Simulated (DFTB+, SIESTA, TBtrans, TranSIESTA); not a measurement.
# Green-function transport: pyrazine between two Au chains (relaxed at zero bias, lead layers held)

Which level of theory is enough for the transmission of pyrazine between two Au chains (relaxed at zero bias, lead layers held)? The current runs along the third cell vector; the first and last atoms are layers of the leads.

Program: SIESTA 5.4.2, TranSIESTA 5.4.2, TBtrans 5.4.2, DFTB+ 25.1 and DFTB+ 25.1, with a numpy script. Level of theory: PBE, numerical atomic orbitals (DZP), PseudoDojo norm-conserving files converted to PSML; other levels are named step by step, in the first sound run; inputs show where later runs differ. Results are calculated unless marked as measured.

This is a report of a sequence of runs, with most program output left out.

## Step 1: Set-up

The cell holds 20 atoms: 10 Au, 2 N, 4 H and 4 C. Its edges and angles: a = 10.631 Å, b = 9.000 Å, c = 30.256 Å, α = 90.0°, β = 90.0°, γ = 90.0°. Regions: left electrode layer, 3 atoms (3 Au); scattering region, 14 atoms (4 Au, 2 N, 4 H and 4 C); right electrode layer, 3 atoms (3 Au). Vacuum lies along a and b. The structure's axis is c.

## Step 2: Relaxation with the leads held

The cell was put together by a script, and a conductance hangs on how the channel binds, so the channel relaxes first, in a cell of fixed length. The input lists the atoms that are held; the electrode layers are among them, since they must match the electrode run.

RELAX.fdf reads:

```
SystemLabel RELAX
NumberOfAtoms 20
NumberOfSpecies 4
%block ChemicalSpeciesLabel
  1 79 Au
  2 7 N
  3 1 H
  4 6 C
%endblock ChemicalSpeciesLabel
LatticeConstant 1.0 Ang
%block LatticeVectors
  10.631471 0.000000 0.000000
  0.000000 9.000000 0.000000
  0.000000 0.000000 30.255650
%endblock LatticeVectors
AtomicCoordinatesFormat Ang
%block AtomicCoordinatesAndAtomicSpecies
  5.315735 4.500000 1.300000 1
  5.315735 4.500000 3.900000 1
  5.315735 4.500000 6.500000 1
  5.315735 4.500000 9.100000 1
  5.315735 4.500000 11.700000 1
  5.315735 4.500001 13.710000 2
  7.381471 4.500003 13.868446 3
  3.250000 4.499996 13.868446 3
  4.173828 4.500000 14.435224 4
  6.457643 4.500002 14.435224 4
  4.173828 4.500002 15.820426 4
  6.457643 4.500001 15.820426 4
  3.250000 4.500006 16.387205 3
  7.381471 4.499998 16.387205 3
  5.315736 4.500001 16.545650 2
  5.315735 4.500000 18.555650 1
  5.315735 4.500000 21.155650 1
  5.315735 4.500000 23.755650 1
  5.315735 4.500000 26.355650 1
  5.315735 4.500000 28.955650 1
%endblock AtomicCoordinatesAndAtomicSpecies
XC.Functional GGA
XC.Authors PBE
PAO.BasisSize DZP
PAO.EnergyShift 0.01 Ry
PAO.SplitNorm 0.15
Mesh.Cutoff 300 Ry
ElectronicTemperature 800 K
Spin non-polarized
MaxSCFIterations 100
SCF.MustConverge false
SCF.DM.Tolerance 0.0002
SCF.H.Tolerance 0.002 eV
SCF.Mixer.Method Pulay
SCF.Mixer.Weight 0.1
SCF.Mixer.History 10
WriteMullikenPop 1
%block kgrid.MonkhorstPack
  1 0 0 0.0
  0 1 0 0.0
  0 0 3 0.0
%endblock kgrid.MonkhorstPack
MD.TypeOfRun Broyden
MD.Steps 40
MD.MaxForceTol 0.05 eV/Ang
MD.MaxDispl 0.15 Ang
Geometry.Must.Converge false
WriteForces true
WriteMDXmol true
%block Geometry.Constraints
  atom [1 -- 3]
  atom [18 -- 20]
%endblock Geometry.Constraints
```

Command:

```
> OMP_NUM_THREADS=1 mpirun -n 2 siesta RELAX.fdf > relax.out
```

Wall time 1.7 min (2 MPI ranks of AMD EPYC 9R45, shared host); peak memory 0.89 GiB.

Step by step:

```
step  energy less that of the first step (eV)
   1                                   0.0000
   2                                  -0.1394
   3                                  -0.1777
   4                                  -0.1999
   5                                  -0.2025
   6                                  -0.2046
```

The atoms that moved most (Å):

```
atom      dx     dy      dz  length
 Au5   0.000  0.000  -0.069   0.069
Au16   0.000  0.000   0.069   0.069
  H7   0.039  0.000  -0.024   0.046
 H13  -0.039  0.000   0.024   0.046
  H8  -0.039  0.000  -0.024   0.046
 H14   0.039  0.000   0.024   0.046
  C9  -0.020  0.000  -0.008   0.022
 C12   0.020  0.000   0.008   0.022
```

The relaxed structure:

```xyz
20
Lattice="10.6315 0.0000 0.0000 0.0000 9.0000 0.0000 0.0000 0.0000 30.2557" Properties=species:S:1:pos:R:3
Au    5.3157    4.5000    1.3000
Au    5.3157    4.5000    3.9000
Au    5.3157    4.5000    6.5000
Au    5.3157    4.5000    9.1119
Au    5.3157    4.5000   11.6306
N     5.3157    4.5000   13.7068
H     7.4208    4.5000   13.8446
H     3.2107    4.5000   13.8446
C     4.1535    4.5000   14.4272
C     6.4779    4.5000   14.4272
C     4.1535    4.5000   15.8285
C     6.4779    4.5000   15.8285
H     3.2107    4.5000   16.4111
H     7.4208    4.5000   16.4111
N     5.3157    4.5000   16.5489
Au    5.3157    4.5000   18.6251
Au    5.3157    4.5000   21.1438
Au    5.3157    4.5000   23.7557
Au    5.3157    4.5000   26.3557
Au    5.3157    4.5000   28.9557
```

This step gave:

```
free energy                            : -41570.7378 eV
Fermi energy                           : -4.596 eV
orbitals                               : 288
largest force component on a free atom : 0.03379 eV/Å
geometry steps                         : 7
```

The path lists 6 of the run's 7 geometries; the energy of the last one is missing from the table. From the first geometry to the last the energy changes by -0.205 eV.

## Step 3: The electrode

This step: PBE, numerical atomic orbitals (DZP), PseudoDojo norm-conserving files converted to PSML; periodic bulk run (SIESTA 5.4.2).

System of this step: principal layer of the lead. The cell holds 3 atoms: 3 Au. Cell: a = 10.631 Å, b = 9.000 Å, c = 7.800 Å, α = 90.0°, β = 90.0°, γ = 90.0°. Vacuum lies along a and b. The structure's axis is c.

First the electrode alone: a periodic run of one principal layer, saved for the self-energies. Its Fermi level is the reference for all that follows.

ELEC.fdf reads:

```
SystemLabel ELEC
NumberOfAtoms 3
NumberOfSpecies 4
%block ChemicalSpeciesLabel
  1 79 Au
  2 7 N
  3 1 H
  4 6 C
%endblock ChemicalSpeciesLabel
LatticeConstant 1.0 Ang
%block LatticeVectors
  10.631471 0.000000 0.000000
  0.000000 9.000000 0.000000
  0.000000 0.000000 7.800000
%endblock LatticeVectors
AtomicCoordinatesFormat Ang
%block AtomicCoordinatesAndAtomicSpecies
  5.315735 4.500000 1.300000 1
  5.315735 4.500000 3.900000 1
  5.315735 4.500000 6.500000 1
%endblock AtomicCoordinatesAndAtomicSpecies
XC.Functional GGA
XC.Authors PBE
PAO.BasisSize DZP
PAO.EnergyShift 0.01 Ry
PAO.SplitNorm 0.15
Mesh.Cutoff 300 Ry
ElectronicTemperature 300 K
Spin non-polarized
MaxSCFIterations 200
SCF.MustConverge true
SCF.DM.Tolerance 0.0001
SCF.H.Tolerance 0.001 eV
SCF.Mixer.Method Pulay
SCF.Mixer.Weight 0.1
SCF.Mixer.History 10
WriteMullikenPop 1
%block kgrid.MonkhorstPack
  1 0 0 0.0
  0 1 0 0.0
  0 0 40 0.0
%endblock kgrid.MonkhorstPack
Diag.ParallelOverK true
TS.HS.Save true
TS.DE.Save true
```

Command:

```
> OMP_NUM_THREADS=1 mpirun -n 2 siesta ELEC.fdf > dzp.lead.out
```

Wall time 6 s (2 MPI ranks); peak memory 0.51 GiB.

Numbers from this step:

```yaml
free_energy: -12086.7067 eV
fermi_energy: -5.255 eV
orbitals: 57
largest_coupling_past_the_next_principal_layer: 0 eV
```

SIESTA lists orbital radii in bohr. The longest on the lead's atoms, 6.13 bohr, is 3.24 Å, so two such orbitals overlap up to 6.49 Å; the nearest atoms of layers two apart are 10.40 Å apart. The projectors of the pseudopotentials let the Hamiltonian reach a little farther than the overlap.

A principal layer may touch only the next one. The stored Hamiltonian has no element past the next layer.

## Step 4: The junction at zero bias, case PBE, DZP

This step: PBE, numerical atomic orbitals (DZP), PseudoDojo norm-conserving files converted to PSML; open system by non-equilibrium Green functions (TranSIESTA 5.4.2).

System of this step: pyrazine between two Au chains as built, then relaxed. The cell holds 20 atoms: 10 Au, 2 N, 4 H and 4 C. Cell: a = 10.631 Å, b = 9.000 Å, c = 30.256 Å, α = 90.0°, β = 90.0°, γ = 90.0°. Regions: left electrode layer, 3 atoms (3 Au); scattering region, 14 atoms (4 Au, 2 N, 4 H and 4 C); right electrode layer, 3 atoms (3 Au). Vacuum lies along a and b. The structure's axis is c.

Now the junction itself. A periodic cycle gives a start, then the density is found from Green functions with open boundaries, summed on a complex contour that starts below the deepest valence shell.

DEV.fdf reads:

```
SystemLabel DEV
NumberOfAtoms 20
NumberOfSpecies 4
%block ChemicalSpeciesLabel
  1 79 Au
  2 7 N
  3 1 H
  4 6 C
%endblock ChemicalSpeciesLabel
LatticeConstant 1.0 Ang
%block LatticeVectors
  10.631471 0.000000 0.000000
  0.000000 9.000000 0.000000
  0.000000 0.000000 30.255650
%endblock LatticeVectors
AtomicCoordinatesFormat Ang
%block AtomicCoordinatesAndAtomicSpecies
  5.315735 4.500000 1.300000 1
  5.315735 4.500000 3.900000 1
  5.315735 4.500000 6.500000 1
  5.315735 4.500000 9.111852 1
  5.315735 4.500000 11.630557 1
  5.315736 4.500001 13.706773 2
  7.420792 4.500003 13.844590 3
  3.210679 4.499997 13.844591 3
  4.153533 4.500000 14.427160 4
  6.477937 4.500002 14.427160 4
  4.153534 4.500002 15.828491 4
  6.477938 4.500000 15.828491 4
  3.210679 4.500005 16.411060 3
  7.420792 4.499998 16.411060 3
  5.315735 4.500001 16.548878 2
  5.315735 4.500000 18.625093 1
  5.315735 4.500000 21.143798 1
  5.315735 4.500000 23.755650 1
  5.315735 4.500000 26.355650 1
  5.315735 4.500000 28.955650 1
%endblock AtomicCoordinatesAndAtomicSpecies
XC.Functional GGA
XC.Authors PBE
PAO.BasisSize DZP
PAO.EnergyShift 0.01 Ry
PAO.SplitNorm 0.15
Mesh.Cutoff 300 Ry
ElectronicTemperature 300 K
Spin non-polarized
MaxSCFIterations 200
SCF.MustConverge true
SCF.DM.Tolerance 0.002
SCF.H.Tolerance 0.03 eV
TS.SCF.DM.Tolerance 0.0001
TS.SCF.H.Tolerance 2.205e-04 Ry
SCF.Mixer.Method Pulay
SCF.Mixer.Weight 0.1
SCF.Mixer.History 10
WriteMullikenPop 1
%block kgrid.MonkhorstPack
  1 0 0 0.0
  0 1 0 0.0
  0 0 5 0.0
%endblock kgrid.MonkhorstPack
%block TS.Elecs
  Left
  Right
%endblock TS.Elecs
%block TS.Elec.Left
  HS ELEC.TSHS
  DM-init bulk
  chemical-potential Left
  semi-inf-direction -A3
  electrode-position 1
  bulk true
  Eta 0.0001 eV
  Out-of-core true
  tbt.Out-of-core false
%endblock TS.Elec.Left
%block TS.Elec.Right
  HS ELEC.TSHS
  DM-init bulk
  chemical-potential Right
  semi-inf-direction +A3
  electrode-position end -1
  bulk true
  Eta 0.0001 eV
  Out-of-core true
  tbt.Out-of-core false
%endblock TS.Elec.Right
%block TS.ChemPots
  Left
  Right
%endblock TS.ChemPots
%block TS.ChemPot.Left
  mu V/2
  contour.eq
    begin
      C-Left
      T-Left
    end
%endblock TS.ChemPot.Left
%block TS.Contour.C-Left
  part circle
  from -130.0 eV + V/2 to -10 kT + V/2
  points 40
  method g-legendre
%endblock TS.Contour.C-Left
%block TS.Contour.T-Left
  part tail
  from prev to inf
  points 10
  method g-fermi
%endblock TS.Contour.T-Left
%block TS.ChemPot.Right
  mu -V/2
  contour.eq
    begin
      C-Right
      T-Right
    end
%endblock TS.ChemPot.Right
%block TS.Contour.C-Right
  part circle
  from -130.0 eV - V/2 to -10 kT - V/2
  points 40
  method g-legendre
%endblock TS.Contour.C-Right
%block TS.Contour.T-Right
  part tail
  from prev to inf
  points 10
  method g-fermi
%endblock TS.Contour.T-Right
TS.Elecs.Neglect.Principal true
TS.Contours.Eq.Pole 2.5 eV
%block TS.Contours.nEq
  neq
%endblock TS.Contours.nEq
%block TS.Contour.nEq.neq
  part line
  from -|V|/2 - 5 kT to |V|/2 + 5 kT
  delta 0.02 eV
  method mid-rule
%endblock TS.Contour.nEq.neq
SaveElectrostaticPotential true
DM.UseSaveDM true
SolutionMethod transiesta
TS.Voltage 0 eV
TS.SCF.dQ.Converge false
TS.Contours.nEq.Eta 0.005 eV
```

Command:

```
> OMP_NUM_THREADS=1 mpirun -n 2 siesta DEV.fdf > dzp.scf0.out
```

The job ended after 32 s (2 MPI ranks; peak memory 0.87 GiB).

This step gave:

* orbitals: 288
* excess charge of the open region: -0.107 e

The open region is not held to a fixed charge; it ends 0.11 electron under neutrality, which is much: levels can be shifted.

## Step 5: T(E) at 0 V, case PBE, DZP

This step: PBE, numerical atomic orbitals (DZP), PseudoDojo norm-conserving files converted to PSML; open system by non-equilibrium Green functions (TBtrans 5.4.2).

With the Hamiltonian fixed, the transmission follows on an energy grid along the real axis; no further self-consistency is needed.

TBT.fdf reads:

```
TS.Voltage 0 eV
%block TBT.k
  1 0 0 0.0
  0 1 0 0.0
  0 0 1 0.0
%endblock TBT.k
%block TBT.Contour.line
  from -2.0125 eV to 2.0125 eV
  delta 0.025 eV
  method mid-rule
%endblock TBT.Contour.line
TBT.T.Bulk true
TBT.DOS.Gf true
TBT.T.Eig 3
TBT.Elecs.Eta 0.0001 eV
TBT.DOS.A true
TBT.Current.Orb true
%include DEV.fdf
```

Command:

```
> OMP_NUM_THREADS=1 mpirun -n 2 tbtrans TBT.fdf > dzp.tbt0.out
```

Wall time 1.7 s (2 MPI ranks); peak memory 0.22 GiB.

Numbers from this step:

- transmission at the Fermi level: 2.04e-5
- open channels of the lead: 0.9996
- conductance: 0.003783 G₀
- thermopower: 243.5 μV/K

One spin. Table of transmission by energy, zero at the Fermi level:

```
energy (eV)  transmission
     -2.000         0.471
     -1.900         0.371
     -1.800         0.465
     -1.725         0.522
     -1.700         0.519
     -1.600         0.294
     -1.500         0.102
     -1.400        0.0927
     -1.300        0.0964
     -1.200        0.0978
     -1.100        0.0980
     -1.000         0.103
     -0.900         0.106
     -0.800         0.106
     -0.700         0.104
     -0.600        0.0989
     -0.500        0.0925
     -0.400        0.0837
     -0.300        0.0718
     -0.200        0.0551
     -0.100        0.0290
      0.000        2.0e-5
      0.100        1.1e-4
      0.200        4.1e-4
      0.300        7.3e-4
      0.400       0.00103
      0.500       0.00130
      0.600       0.00156
      0.700       0.00182
      0.800       0.00207
      0.900       0.00233
      1.000       0.00259
      1.100       0.00287
      1.200       0.00317
      1.300       0.00348
      1.400       0.00381
      1.500       0.00417
      1.600       0.00455
      1.700       0.00496
      1.800       0.00540
      1.900       0.00588
      2.000       0.00640
```

Mulliken DOS an atom, one spin over height of the atomic layer and energy from the Fermi level.

log10 of the mean of each cell in states/eV. Values, 12 rows by 8 columns:
```
-1.3 -1.2 -2.3 -2.7 -2.7 -2.3 -1.2 -1.3
-1.3 -1.1 -2.3 -2.6 -2.6 -2.3 -1.1 -1.3
-1.4 -1.1 -2.2 -2.7 -2.7 -2.2 -1.1 -1.4
-1.4 -1.0 -2.2 -2.7 -2.7 -2.2 -1.0 -1.4
-1.3 -1.0 -1.9 -2.0 -2.0 -1.9 -1.0 -1.3
-0.9 -0.9 -2.1 -2.5 -2.5 -2.1 -0.9 -0.9
 0.1 -0.7 -1.8 -1.9 -1.9 -1.8 -0.7  0.1
 0.3 -0.5 -1.8 -1.8 -1.8 -1.8 -0.5  0.3
 0.8 -0.3 -1.8 -1.8 -1.8 -1.8 -0.3  0.8
 0.3 -0.3 -2.0 -1.9 -1.9 -2.0 -0.3  0.3
-0.1  0.2 -1.8 -1.9 -1.9 -1.8  0.2 -0.1
-0.3  0.1 -1.5 -1.7 -1.7 -1.5  0.1 -0.3
```
Columns: height of the atomic layer (Å) from 9.11 to 21.1 (not evenly spaced); rows upwards: energy from the Fermi level (eV) from -2 to 2.

One spin. Table of open channels of the lead by energy, zero at the Fermi level:

energy (eV), open channels of the lead and a bar from the least value:
```
   -2.000       3.00 ############
   -1.900       3.00 ############
   -1.800       3.00 ############
   -1.700       3.00 ############
   -1.600       3.00 ############
   -1.500       3.00 ############
   -1.400       3.00 ############
   -1.300       3.00 ############
   -1.200       3.00 ############
   -1.100       4.99 ########################
   -1.000       5.99 ##############################
   -0.900       5.99 ##############################
   -0.800       5.99 ##############################
   -0.700       4.00 ##################
   -0.600       4.00 ##################
   -0.500       4.00 ##################
   -0.400       4.00 ##################
   -0.300       4.00 ##################
   -0.200       4.00 ##################
   -0.100       3.00 ############
    0.000       1.00 
    0.100       1.00 
    0.200       1.00 
    0.300       1.00 
    0.400       1.00 
    0.500       1.00 
    0.600       1.00 
    0.700       1.00 
    0.800       1.00 
    0.900       1.00 
    1.000       1.00 
    1.100       1.00 
    1.200       1.00 
    1.300       1.00 
    1.400       1.00 
    1.500       1.00 
    1.600       1.00 
    1.700       1.00 
    1.800       1.00 
    1.900       1.00 
    2.000       1.00
```

The density of states, device has structure finer than the step of the table below, so its rows give means over 0.2 eV, whole bins alone (the curve runs from -2 to 2 eV). Peaks (eV: height): -1.60: 6.03, -0.75: 22.4.

One spin; device region. Table of density of states, device by energy, zero at the Fermi level; means over each step:

```
energy (eV)  density of states, device (states/eV)
       -1.8                                   3.82
       -1.6                                   5.57
       -1.4                                   3.82
       -1.2                                   3.71
       -1.0                                   9.84
       -0.8                                   17.6
       -0.6                                   4.61
       -0.4                                   4.45
       -0.2                                   3.63
        0.0                                   1.15
        0.2                                  0.494
        0.4                                  0.464
        0.6                                  0.323
        0.8                                  0.301
        1.0                                  0.290
        1.2                                  0.284
        1.4                                  0.289
        1.6                                  0.278
        1.8                                  0.276
```

The eigenchannel transmission by energy, zero at the Fermi level:

```
energy (eV)  channel 1  channel 2  channel 3
     -2.000      0.393     0.0768    0.00119
     -1.900      0.291     0.0792    0.00122
     -1.800      0.382     0.0816    0.00125
     -1.700      0.434     0.0840    0.00127
     -1.600      0.206     0.0864    0.00130
     -1.500     0.0887     0.0123    0.00132
     -1.400     0.0909    0.00133     4.1e-4
     -1.300     0.0929    0.00218    0.00134
     -1.200     0.0946    0.00184    0.00134
     -1.100     0.0958    0.00133     8.2e-4
     -1.000     0.0964    0.00441    0.00130
     -0.900     0.0963    0.00805    0.00126
     -0.800     0.0952    0.00879    0.00120
     -0.700     0.0930    0.00863    0.00112
     -0.600     0.0894    0.00778    0.00102
     -0.500     0.0840    0.00693     8.9e-4
     -0.400     0.0763    0.00608     7.4e-4
     -0.300     0.0655    0.00523     5.7e-4
     -0.200     0.0502    0.00429     3.8e-4
     -0.100     0.0277    0.00110     1.8e-4
      0.000     2.0e-5     2.7e-8     1.1e-9
      0.100     1.1e-4     1.6e-9    2.8e-11
      0.200     4.1e-4    7.3e-10    1.8e-12
      0.300     7.3e-4    8.4e-10    3.0e-13
      0.400    0.00103     1.1e-8    1.3e-13
      0.500    0.00130    4.6e-10    6.5e-14
      0.600    0.00156    4.9e-11    3.8e-14
      0.700    0.00182    1.2e-11    2.4e-14
      0.800    0.00207    4.2e-12    1.6e-14
      0.900    0.00233    1.8e-12    1.1e-14
      1.000    0.00259    8.5e-13    8.3e-15
      1.100    0.00287    4.5e-13    6.4e-15
      1.200    0.00317    2.6e-13    5.1e-15
      1.300    0.00348    1.6e-13    4.2e-15
      1.400    0.00381    1.1e-13    3.6e-15
      1.500    0.00417    7.3e-14    3.2e-15
      1.600    0.00455    5.3e-14    2.9e-15
      1.700    0.00496    4.0e-14    2.7e-15
      1.800    0.00540    3.1e-14    2.6e-15
      1.900    0.00588    2.5e-14    2.6e-15
      2.000    0.00640    2.1e-14    2.6e-15
```

The conductance is 0.00378 G0. That is a thermal mean; T at the Fermi level itself gives 2.0e-5 G0. By hand: With G0 = 2e²/h = 77.48 µS, G = 0.00378 × 77.48 µS = 0.293 µS, a resistance of 3.41 MΩ.

[end of part 1 of 3]

[Logs are printed without paths, hosts, clocks, repeated set-up lines and the standing remarks that a program may print on its own settings, such as how far it seeks lower states.]

[Hosts, paths, dates, database ids (printed as entryN), source tags and the programs' standing remarks are cut or masked in the printed files.]
